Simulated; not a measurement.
# Pt(111) / 5.0 Å / 5 layers Tc(0001) / 4.5 Å / Pt(111): current against voltage

How does Pt(111) / 5.0 Å / 5 layers Tc(0001) / 4.5 Å / Pt(111) conduct as the bias rises, and where does the voltage fall?

Main program and level: unnamed code; plane-wave DFT, PBE, PAW files; density and current solved under bias between two reservoirs (Landauer), atoms on ideal sites; PAW set dft+soft_1.

## 1. Starting point

The cell holds 27 atoms: 22 Pt and 5 Tc. Its edges and angles: a = 2.773 Å, b = 2.773 Å, c = 77.372 Å, α = 90.0°, β = 90.0°, γ = 120.0°. It derives from Pt and Tc. Regions: left lead, 11 atoms (11 Pt); right lead, 11 atoms (11 Pt); film, 5 atoms (5 Tc). Vacuum lies along c.

## 2. With a voltage probe of 50 meV

The density is solved on a 8×8 mesh with one point along the slab's normal, since vacuum closes the cell; the transmission takes a finer 16×16 mesh, because tunnelling weighs small parts of the zone. The current is taken at 300 K, and the energy step of 0.036 eV resolves that Fermi function; the density is filled with the wider smearing of 0.1 eV, which the coarser mesh needs. The outer part of each lead acts as a reservoir. The middle film gets a voltage probe: a level width of 0.05 eV and a Fermi level of its own, at which no net current enters it.

Input file input.yaml:

```yaml
crystal:
  lattice:
    - [2.7731313745, 0.0, 0.0]
    - [-1.3865656872, 2.4016022183, 0.0]
    - [0.0, 0.0, 77.3721246994]
  atoms:
    - { symbol: Pt, position: [0.0, 0.0, 0.0904718596] }
    - { symbol: Pt, position: [0.3333333333, 0.6666666667, 0.1197363045] }
    - { symbol: Pt, position: [0.6666666667, 0.3333333333, 0.1490007495] }
    - { symbol: Pt, position: [0.0, 0.0, 0.1782651945] }
    - { symbol: Pt, position: [0.3333333333, 0.6666666667, 0.2075296395] }
    - { symbol: Pt, position: [0.6666666667, 0.3333333333, 0.2367940844] }
    - { symbol: Pt, position: [0.0, 0.0, 0.2660585294] }
    - { symbol: Pt, position: [0.3333333333, 0.6666666667, 0.2953229744] }
    - { symbol: Pt, position: [0.6666666667, 0.3333333333, 0.3245874193] }
    - { symbol: Pt, position: [0.0, 0.0, 0.3538518643] }
    - { symbol: Pt, position: [0.3333333333, 0.6666666667, 0.3831163093] }
    - { symbol: Tc, position: [0.6666666667, 0.3333333333, 0.4477390661] }
    - { symbol: Tc, position: [0.3333333333, 0.6666666667, 0.475485102] }
    - { symbol: Tc, position: [0.6666666667, 0.3333333333, 0.5032311378] }
    - { symbol: Tc, position: [0.3333333333, 0.6666666667, 0.5309771737] }
    - { symbol: Tc, position: [0.6666666667, 0.3333333333, 0.5587232096] }
    - { symbol: Pt, position: [0.0, 0.0, 0.6168836907] }
    - { symbol: Pt, position: [0.3333333333, 0.6666666667, 0.6461481357] }
    - { symbol: Pt, position: [0.6666666667, 0.3333333333, 0.6754125807] }
    - { symbol: Pt, position: [0.0, 0.0, 0.7046770256] }
    - { symbol: Pt, position: [0.3333333333, 0.6666666667, 0.7339414706] }
    - { symbol: Pt, position: [0.6666666667, 0.3333333333, 0.7632059156] }
    - { symbol: Pt, position: [0.0, 0.0, 0.7924703605] }
    - { symbol: Pt, position: [0.3333333333, 0.6666666667, 0.8217348055] }
    - { symbol: Pt, position: [0.6666666667, 0.3333333333, 0.8509992505] }
    - { symbol: Pt, position: [0.0, 0.0, 0.8802636955] }
    - { symbol: Pt, position: [0.3333333333, 0.6666666667, 0.9095281404] }
kpoints:
  mp_grid: { grid: [8, 8, 1] }
hamiltonian:
  xc: pbe
  pseudopotentials: { kind: paw, paw: { Pt: "soft_1/Pt.paw" } }
scf:
  occupations: { method: fermi_dirac, width: 0.1 }
  max_iter: 80
output:
  current_voltage:
    leads: [[4, 5], [20, 21]]
    bias: [0.5]
    kmesh: [16, 16]
    de: 0.036
    electrode_ends: [10, 16]
    voltage_probe: { sites: [11, 15], broadening: 0.05 }
  write_potential: true
  write_density: true
  volumetric_format: npy
```

On the command line:

```bash
$ dft run input.yaml --threads 4 --pin off --max-ram 15360MiB --backend cpu --events-out ev --progress --plain --runs-dir out
```

Numbers of over 12 decimals in the logs are rounded to 6 here.

The log of the run:

```text
Engine: dft, aarch64-unknown-linux-gnu
Pseudopotentials: kind: paw
Pseudopotential: Pt, paw, valence charge 18, recommended cutoff 420 eV (normal), soft_1/Pt.paw
Pseudopotential: Tc, paw, valence charge 15, recommended cutoff 500 eV (normal), Tc.paw
Functional definition: PBE
  parameter kappa = 0.804
  parameter beta = 0.066725
  exchange = pbe_x(kappa = kappa, mu = beta*pi^2/3)
  correlation = pbe_c(beta = beta)
Crystal: 27 atoms, lattice volume = 515.295 Å³
Basis set: ecut = 500 eV, 12907 PW (Γ)
Bands: 283, of which v1, the nominal top of the filled ones, is band 236 counted from 1 (235 counted from 0)
Symmetry: 6 space group operations
Space group: P3m1 (ITA 156), of the structure as read, at distance tolerance 8.0e-5 Å
k-points: 10 of 64 (time reversal used)
Non-local potential: Pt, projectors of the file, l = 0: 3, l = 1: 2, l = 2: 2, l = 3: 1
Non-local potential: Tc, projectors of the file, l = 0: 3, l = 1: 3, l = 2: 2, l = 3: 2
PAW form: soft (Blöchl's): semilocal exchange-correlation on the pseudo side does not see the compensation charge
PAW one-centre angular grid: Pt, 590 points (default); XC on 64 Gauss nodes
PAW one-centre angular grid: Tc, 590 points (default); XC on 64 Gauss nodes
Initial wavefunctions: pseudopotential atomic-orbital guess
Functional: x = pbe(κ = 0.804, μ = 0.219515), c = pbe(β = 0.066725)
SCF iter   1: F=—  HF=-302585.260170 eV  |F-HF|=—  |Δ(HF+E_count)|=         —  Δρ=1.99e-1  dr2=3.27e4  ethr=3.10e-3  ⟨swp⟩=6.7  Hψ=10312  notcnv=0  defer=74
preconditioner: auto → LDOS  [metal: Δε(μ)=0.028 eV  Ē_g=7.094 eV  σ=0.100 eV  W_gap=0.07  n_scr=156 (ndim 8)  ℏωp=26.1 eV  f_vac=0.184  D(μ)=34.95/eV (n_scr^D=428)  β→1.0]
SCF iter   2: F=—  HF=-303361.168002 eV  |F-HF|=—  |Δ(HF+E_count)|=    7.76e2  Δρ=2.93e-1  dr2=1.06e5  ethr=3.10e-3  ⟨swp⟩=9.8  Hψ=10684  notcnv=0  defer=151  recentre
SCF iter   3: F=—  HF=-302544.352361 eV  |F-HF|=—  |Δ(HF+E_count)|=    8.17e2  Δρ=7.12e-2  dr2=6.25e3  ethr=3.10e-3  ⟨swp⟩=4.3  Hψ=8247  notcnv=0  defer=286
SCF iter   4: F=—  HF=-302581.034770 eV  |F-HF|=—  |Δ(HF+E_count)|=    3.67e1  Δρ=1.61e-1  dr2=2.99e4  ethr=3.10e-3  ⟨swp⟩=3.3  Hψ=4139  notcnv=0  defer=147  recentre
SCF iter   5: F=—  HF=-302555.302225 eV  |F-HF|=—  |Δ(HF+E_count)|=    2.57e1  Δρ=1.42e-1  dr2=2.38e4  ethr=3.10e-3  ⟨swp⟩=3.0  Hψ=5204  notcnv=0  defer=142
SCF iter   6: F=—  HF=-302564.123466 eV  |F-HF|=—  |Δ(HF+E_count)|=    8.82e0  Δρ=1.59e-1  dr2=2.91e4  ethr=3.10e-3  ⟨swp⟩=2.6  Hψ=3386  notcnv=0  defer=109
SCF iter   7: F=—  HF=-302530.850081 eV  |F-HF|=—  |Δ(HF+E_count)|=    3.33e1  Δρ=2.40e-2  dr2=7.73e0  ethr=3.10e-3  ⟨swp⟩=2.5  Hψ=6161  notcnv=0  defer=125
SCF iter   8: F=—  HF=-302530.289251 eV  |F-HF|=—  |Δ(HF+E_count)|=   5.61e-1  Δρ=2.34e-2  dr2=8.82e1  ethr=1.64e-3  ⟨swp⟩=2.0  Hψ=3522  notcnv=0  defer=135  recentre
SCF iter   9: F=—  HF=-302530.065274 eV  |F-HF|=—  |Δ(HF+E_count)|=   2.24e-1  Δρ=1.56e-2  dr2=2.20e0  ethr=1.64e-3  ⟨swp⟩=1.5  Hψ=2768  notcnv=0  defer=135
SCF iter  10: F=—  HF=-302529.738376 eV  |F-HF|=—  |Δ(HF+E_count)|=   3.27e-1  Δρ=4.94e-3  dr2=2.38e-1  ethr=4.66e-4  ⟨swp⟩=2.1  Hψ=4865  notcnv=0  defer=144
SCF iter  11: F=—  HF=-302529.705814 eV  |F-HF|=—  |Δ(HF+E_count)|=   3.26e-2  Δρ=1.99e-3  dr2=5.28e-1  ethr=5.06e-5  ⟨swp⟩=2.7  Hψ=4393  notcnv=0  defer=144
SCF iter  12: F=—  HF=-302529.702144 eV  |F-HF|=—  |Δ(HF+E_count)|=   3.67e-3  Δρ=5.11e-4  dr2=1.41e-2  ethr=5.06e-5  ⟨swp⟩=1.3  Hψ=2746  notcnv=0  defer=145
SCF iter  13: F=—  HF=-302529.701611 eV  |F-HF|=—  |Δ(HF+E_count)|=   5.32e-4  Δρ=1.32e-4  dr2=6.28e-4  ethr=2.99e-6  ⟨swp⟩=2.0  Hψ=3715  notcnv=0  defer=145
SCF iter  14: F=—  HF=-302529.701589 eV  |F-HF|=—  |Δ(HF+E_count)|=   2.23e-5  Δρ=5.83e-5  dr2=1.08e-4  ethr=1.33e-7  ⟨swp⟩=2.0  Hψ=3937  notcnv=0  defer=145
SCF iter  15: F=—  HF=-302529.701593 eV  |F-HF|=—  |Δ(HF+E_count)|=   3.55e-6  Δρ=2.70e-5  dr2=1.07e-5  ethr=2.30e-8  ⟨swp⟩=1.8  Hψ=3308  notcnv=0  defer=145
SCF iter  16: F=—  HF=-302529.703122 eV  |F-HF|=—  |Δ(HF+E_count)|=   1.53e-3  Δρ=1.15e-5  dr2=5.02e-6  ethr=2.26e-9  ⟨swp⟩=2.0  Hψ=3844  notcnv=0  defer=147
SCF iter  17: F=—  HF=-302529.703121 eV  |F-HF|=—  |Δ(HF+E_count)|=   2.32e-8  Δρ=4.08e-6  dr2=2.96e-7  ethr=1.07e-9  ⟨swp⟩=1.6  Hψ=2874  notcnv=0  defer=147
SCF iter  18: F=-302529.703121 eV  HF=-302529.703121 eV  |F-HF|=6.94e-8  |Δ(HF+E_count)|=   1.79e-8  Δρ=1.78e-6  dr2=7.21e-8  ethr=2.12e-11  ⟨swp⟩=12.3  Hψ=10035  notcnv=0
SCF 1 converged in 18 iterations: F = -302529.703121 eV  dr2 = 7.21e-8
  greatest PAW one-centre occupation: 1.000 electrons in one spin orbital (limit 2), on the Pt atom at site 18 (counted from 0), in its partial waves of l = 0
bias +0 V, iteration  1: dr2 1.95e-1 eV, mean Fermi level 16.9758 eV
bias +0 V, iteration  2: dr2 1.28e-2 eV, mean Fermi level 16.9744 eV
bias +0 V, iteration  3: dr2 2.64e-3 eV, mean Fermi level 16.9761 eV
bias +0 V, iteration  4: dr2 3.08e-4 eV, mean Fermi level 16.9766 eV
bias +0 V, iteration  5: dr2 1.10e-4 eV, mean Fermi level 16.9771 eV
bias +0 V, iteration  6: dr2 1.90e-5 eV, mean Fermi level 16.9770 eV
bias +0 V, iteration  7: dr2 5.45e-6 eV, mean Fermi level 16.9770 eV
bias +0 V, iteration  8: dr2 3.60e-7 eV, mean Fermi level 16.9769 eV
bias +0 V, iteration  9: dr2 4.57e-8 eV, mean Fermi level 16.9769 eV
transmission: 186 of 1860 steps passed
transmission: 372 of 1860 steps passed
[...]
transmission: 1860 of 1860 steps passed
bias +0.5 V, iteration  1: dr2 3.06e3 eV, mean Fermi level 17.0108 eV
bias +0.5 V, iteration  2: dr2 4.97e2 eV, mean Fermi level 16.9944 eV
bias +0.5 V, iteration  3: dr2 2.50e1 eV, mean Fermi level 16.9884 eV
bias +0.5 V, iteration  4: dr2 8.22e-1 eV, mean Fermi level 16.9915 eV
bias +0.5 V, iteration  5: dr2 8.73e-3 eV, mean Fermi level 16.9910 eV
bias +0.5 V, iteration  6: dr2 4.63e-3 eV, mean Fermi level 16.9913 eV
bias +0.5 V, iteration  7: dr2 1.74e-3 eV, mean Fermi level 16.9911 eV
bias +0.5 V, iteration  8: dr2 4.21e-3 eV, mean Fermi level 16.9911 eV
bias +0.5 V, iteration  9: dr2 1.01e-4 eV, mean Fermi level 16.9910 eV
bias +0.5 V, iteration 10: dr2 2.44e-5 eV, mean Fermi level 16.9910 eV
bias +0.5 V, iteration 11: dr2 5.46e-6 eV, mean Fermi level 16.9910 eV
bias +0.5 V, iteration 12: dr2 5.73e-6 eV, mean Fermi level 16.9910 eV
bias +0.5 V, iteration 13: dr2 1.26e-6 eV, mean Fermi level 16.9910 eV
bias +0.5 V, iteration 14: dr2 1.14e-7 eV, mean Fermi level 16.9910 eV
bias +0.5 V, iteration 15: dr2 5.98e-8 eV, mean Fermi level 16.9910 eV
transmission: 186 of 1860 steps passed
transmission: 372 of 1860 steps passed
[...]
transmission: 1860 of 1860 steps passed
bias +0.5 V, iteration  1: dr2 1.34e0 eV, mean Fermi level 16.9961 eV
bias +0.5 V, iteration  2: dr2 2.65e-1 eV, mean Fermi level 16.9942 eV
bias +0.5 V, iteration  3: dr2 1.44e-2 eV, mean Fermi level 16.9968 eV
bias +0.5 V, iteration  4: dr2 1.74e-4 eV, mean Fermi level 16.9956 eV
bias +0.5 V, iteration  5: dr2 1.90e-4 eV, mean Fermi level 16.9957 eV
bias +0.5 V, iteration  6: dr2 5.11e-5 eV, mean Fermi level 16.9954 eV
bias +0.5 V, iteration  7: dr2 2.40e-7 eV, mean Fermi level 16.9955 eV
bias +0.5 V, iteration  8: dr2 2.04e-6 eV, mean Fermi level 16.9955 eV
bias +0.5 V, iteration  9: dr2 2.79e-8 eV, mean Fermi level 16.9955 eV
transmission: 186 of 1860 steps passed
transmission: 372 of 1860 steps passed
[...]
transmission: 1860 of 1860 steps passed
bias +0.5 V, iteration  1: dr2 3.36e-1 eV, mean Fermi level 16.9930 eV
bias +0.5 V, iteration  2: dr2 4.21e-2 eV, mean Fermi level 16.9939 eV
bias +0.5 V, iteration  3: dr2 1.26e-3 eV, mean Fermi level 16.9928 eV
bias +0.5 V, iteration  4: dr2 8.36e-5 eV, mean Fermi level 16.9932 eV
bias +0.5 V, iteration  5: dr2 7.95e-5 eV, mean Fermi level 16.9931 eV
bias +0.5 V, iteration  6: dr2 3.77e-6 eV, mean Fermi level 16.9933 eV
bias +0.5 V, iteration  7: dr2 6.09e-7 eV, mean Fermi level 16.9932 eV
bias +0.5 V, iteration  8: dr2 2.04e-6 eV, mean Fermi level 16.9933 eV
bias +0.5 V, iteration  9: dr2 2.70e-7 eV, mean Fermi level 16.9932 eV
bias +0.5 V, iteration 10: dr2 5.23e-8 eV, mean Fermi level 16.9932 eV
transmission: 186 of 1860 steps passed
transmission: 372 of 1860 steps passed
[...]
transmission: 1860 of 1860 steps passed
WARN: The output density's exchange-correlation potential varies sharply where the density is thin. Do not read a vacuum level from v_tot or v_xc, or from such a field of the output density. On a cell that repeats whose density bears no net charge and no dipole along the vacuum's axis use v_es (v_loc + v_h of the components); under efield.dipole_correction with no amplitude use v_es + v_field, which holds any externa [...]
SCF converged after 18 iterations
Free energy (F): -302529.703121 eV
Harris-Foulkes:  -302529.703121 eV  (|F-HF|=6.94e-8)
Internal energy: -302528.204100 eV  (E = F + TS)
E sigma→0 (E₀):  -302528.953611 eV
Entropy (-TS):   -1.499021 eV (-55.519 meV/atom)
Fermi energy:    16.972568 eV
--- Per-component energies (eV) ---
  E_band       = -5966.369924
  E_kinetic    = 16247.344345
  E_local      = -641266.272832  (includes V_loc(G=0)·N_el)
  E_nonlocal   = 5913.534822
  E_hartree    = 314082.883431
  E_xc         = -6305.149292
  E_vxc        = -7440.273547  (∫ρ·V_xc dr)
  E_paw        = -225035.651266  (= ΣΔE_a)
  E_vpaw       = -7586.492471  (= ΣTr[D̂ρ^β])
  E_aug_tail   = 0.015225  (compensation charges beyond the density's cutoff)
  E_ewald      = 233835.091467
  E_smearing   = -1.499021  (= −TS)
  E_closure    = 0.000000  (closes the sum)
  Σ components = -302529.703121   (vs F -302529.703121, Δ=0.00e0)
--- Band table (eV; the first three rows and the last of 10) ---
  k-point 0: bands = [... 232 lower, 15.7992, 15.8825, 16.0152, 16.0152, 16.0608, 16.0608, 16.0614, 16.0614, ... 43 higher]
  k-point 1: bands = [... 232 lower, 15.8940, 15.9310, 15.9572, 16.0026, 16.0966, 16.0971, 16.1116, 16.2607, ... 43 higher]
  k-point 2: bands = [... 232 lower, 16.0332, 16.0483, 16.1833, 16.1837, 16.3179, 16.4660, 16.4667, 16.6005, ... 43 higher]
  k-point 9: bands = [... 232 lower, 17.0086, 17.0088, 17.0263, 17.0269, 17.8548, 18.6467, 18.6627, 19.2639, ... 43 higher]
--- Current–voltage curve ---
  leads      : [4, 5] from 7.00 to 29.64 and [20, 21] from 47.73 to 70.37 Å, reservoirs outside 21.41 and 55.96
  electrodes : end at 29.64 and 47.73 Å
  density    : 302 bands, filled at a thermal energy of 1.000e-1 eV; current at 300 K
  bias (V)   current (A)   every other point   every other energy   edges, levels   drop (V)   electrons moved   misfit (meV)   iterations
        +0      0.0000e0            0.0000e0             0.0000e0        0.0000e0     +0.000            0.00e0           28.5   9
      +0.5     2.8453e-6           2.7067e-6            2.8447e-6       5.2106e-9     +0.491           4.71e-3           28.9   34
  At 0 V the conductance is 5.6378e-6 S, 8.4651e13 S/m².
```

Elapsed: 19 min, on 4 threads of Arm Neoverse V1, shared host; peak memory 4.6 GiB; 73 min of CPU time.

This step gave:

- free energy: -302529.7031 eV
- energy at zero smearing: -302528.9536 eV
- Fermi energy: 16.97 eV
- conductance at 0 V: 8.47e13 S/m²
- conductance at 0 V per cell: 0.07276 G₀
- current at 0.5 V: 2.85e-6 A
- voltage drop at 0.5 V: 0.4912 V
- cell area: 6.660 Å²
- I/V at the lowest positive bias, per cell: 0.07345 G₀

Cell area 6.660 Å². Table of current through one cell, I by bias:

```
bias (V)  current through one cell, I (μA)
   0.000                                 0
   0.500                              2.85
```

Curves for up to five of the biases; the window between the two Fermi levels is ±V/2. Table of transmission per spin, zone mean by energy, zero at the mean Fermi level; read off at these points:

```csv
energy (eV),0 V,0.5 V
-0.540,-,0.0261
-0.504,-,0.0299
-0.468,-,0.0315
-0.432,-,0.0314
-0.396,-,0.0308
-0.360,-,0.0295
-0.324,-,0.0271
-0.288,0.0271,0.0249
-0.252,0.0261,0.0260
-0.216,0.0250,0.0281
-0.180,0.0246,0.0288
-0.144,0.0272,0.0292
-0.108,0.0283,0.0292
-0.072,0.0284,0.0304
-0.036,0.0280,0.0323
0.000,0.0260,0.0333
0.036,0.0278,0.0324
0.072,0.0294,0.0286
0.108,0.0292,0.0276
0.144,0.0275,0.0278
0.180,0.0258,0.0302
0.216,0.0258,0.0315
0.252,0.0276,0.0323
0.288,0.0303,0.0367
0.324,-,0.0430
0.360,-,0.0455
0.396,-,0.0420
0.432,-,0.0353
0.468,-,0.0287
0.504,-,0.0259
0.540,-,0.0269
```

Table of open channels of the leads at 0 V, zone mean by energy, zero at the Fermi level:

```
energy (eV)  channels left  channels right
     -0.288           1.91            1.91
     -0.252           1.91            1.91
     -0.216           1.81            1.81
     -0.180              2               2
     -0.144           2.05            2.05
     -0.108           1.98            1.98
     -0.072              2               2
     -0.036           1.98            1.98
      0.000           1.84            1.84
      0.036           1.82            1.82
      0.072           1.62            1.62
      0.108           1.35            1.35
      0.144           1.30            1.30
      0.180           1.23            1.23
      0.216           1.16            1.16
      0.252           1.09            1.09
      0.288           1.07            1.07
```

Table of Hartree potential energy less that at 0 V, planar mean, 0.5 V by z:

| z (Å) | Hartree potential energy less that at 0 V, planar mean, 0.5 V (eV) |
| --- | --- |
| 0.0 | 0.0138 |
| 2.5 | 0.129 |
| 5.0 | 0.241 |
| 7.5 | 0.266 |
| 10.0 | 0.266 |
| 12.5 | 0.265 |
| 15.0 | 0.263 |
| 17.5 | 0.261 |
| 20.0 | 0.261 |
| 22.5 | 0.262 |
| 25.0 | 0.265 |
| 27.5 | 0.265 |
| 30.0 | 0.260 |
| 32.5 | 0.0418 |
| 35.0 | -0.0686 |
| 37.5 | -0.0745 |
| 40.0 | -0.0802 |
| 42.5 | -0.0862 |
| 45.0 | -0.129 |
| 47.5 | -0.231 |
| 50.0 | -0.233 |
| 52.5 | -0.232 |
| 55.0 | -0.230 |
| 57.5 | -0.229 |
| 60.0 | -0.229 |
| 62.5 | -0.230 |
| 65.0 | -0.233 |
| 67.5 | -0.233 |
| 70.0 | -0.233 |
| 72.5 | -0.207 |
| 75.0 | -0.0959 |

The biased cycles converged, and the potential of a lead differs from one period to the next by at most 29 meV, within some hundredths of an eV as wanted.

By hand: at 0.5 V the transmission averages 0.0300 per spin between −V/2 and V/2, so I ≈ G0 T V = 7.748×10⁻⁵ S × 0.0300 × 0.5 V = 1.2e-6 A, against 2.8e-6 A from the program's sum. The listed transmission is the coherent part alone; the rest of the current passes by way of the voltage probe.

[end of part 1 of 2]

[Logs are printed without paths, hosts, clocks, repeated set-up lines and the standing remarks that a program may print on its own settings, such as how far it seeks lower states.]

[Hosts, paths, dates, database ids (printed as entryN), source tags and the programs' standing remarks are cut or masked in the printed files.]
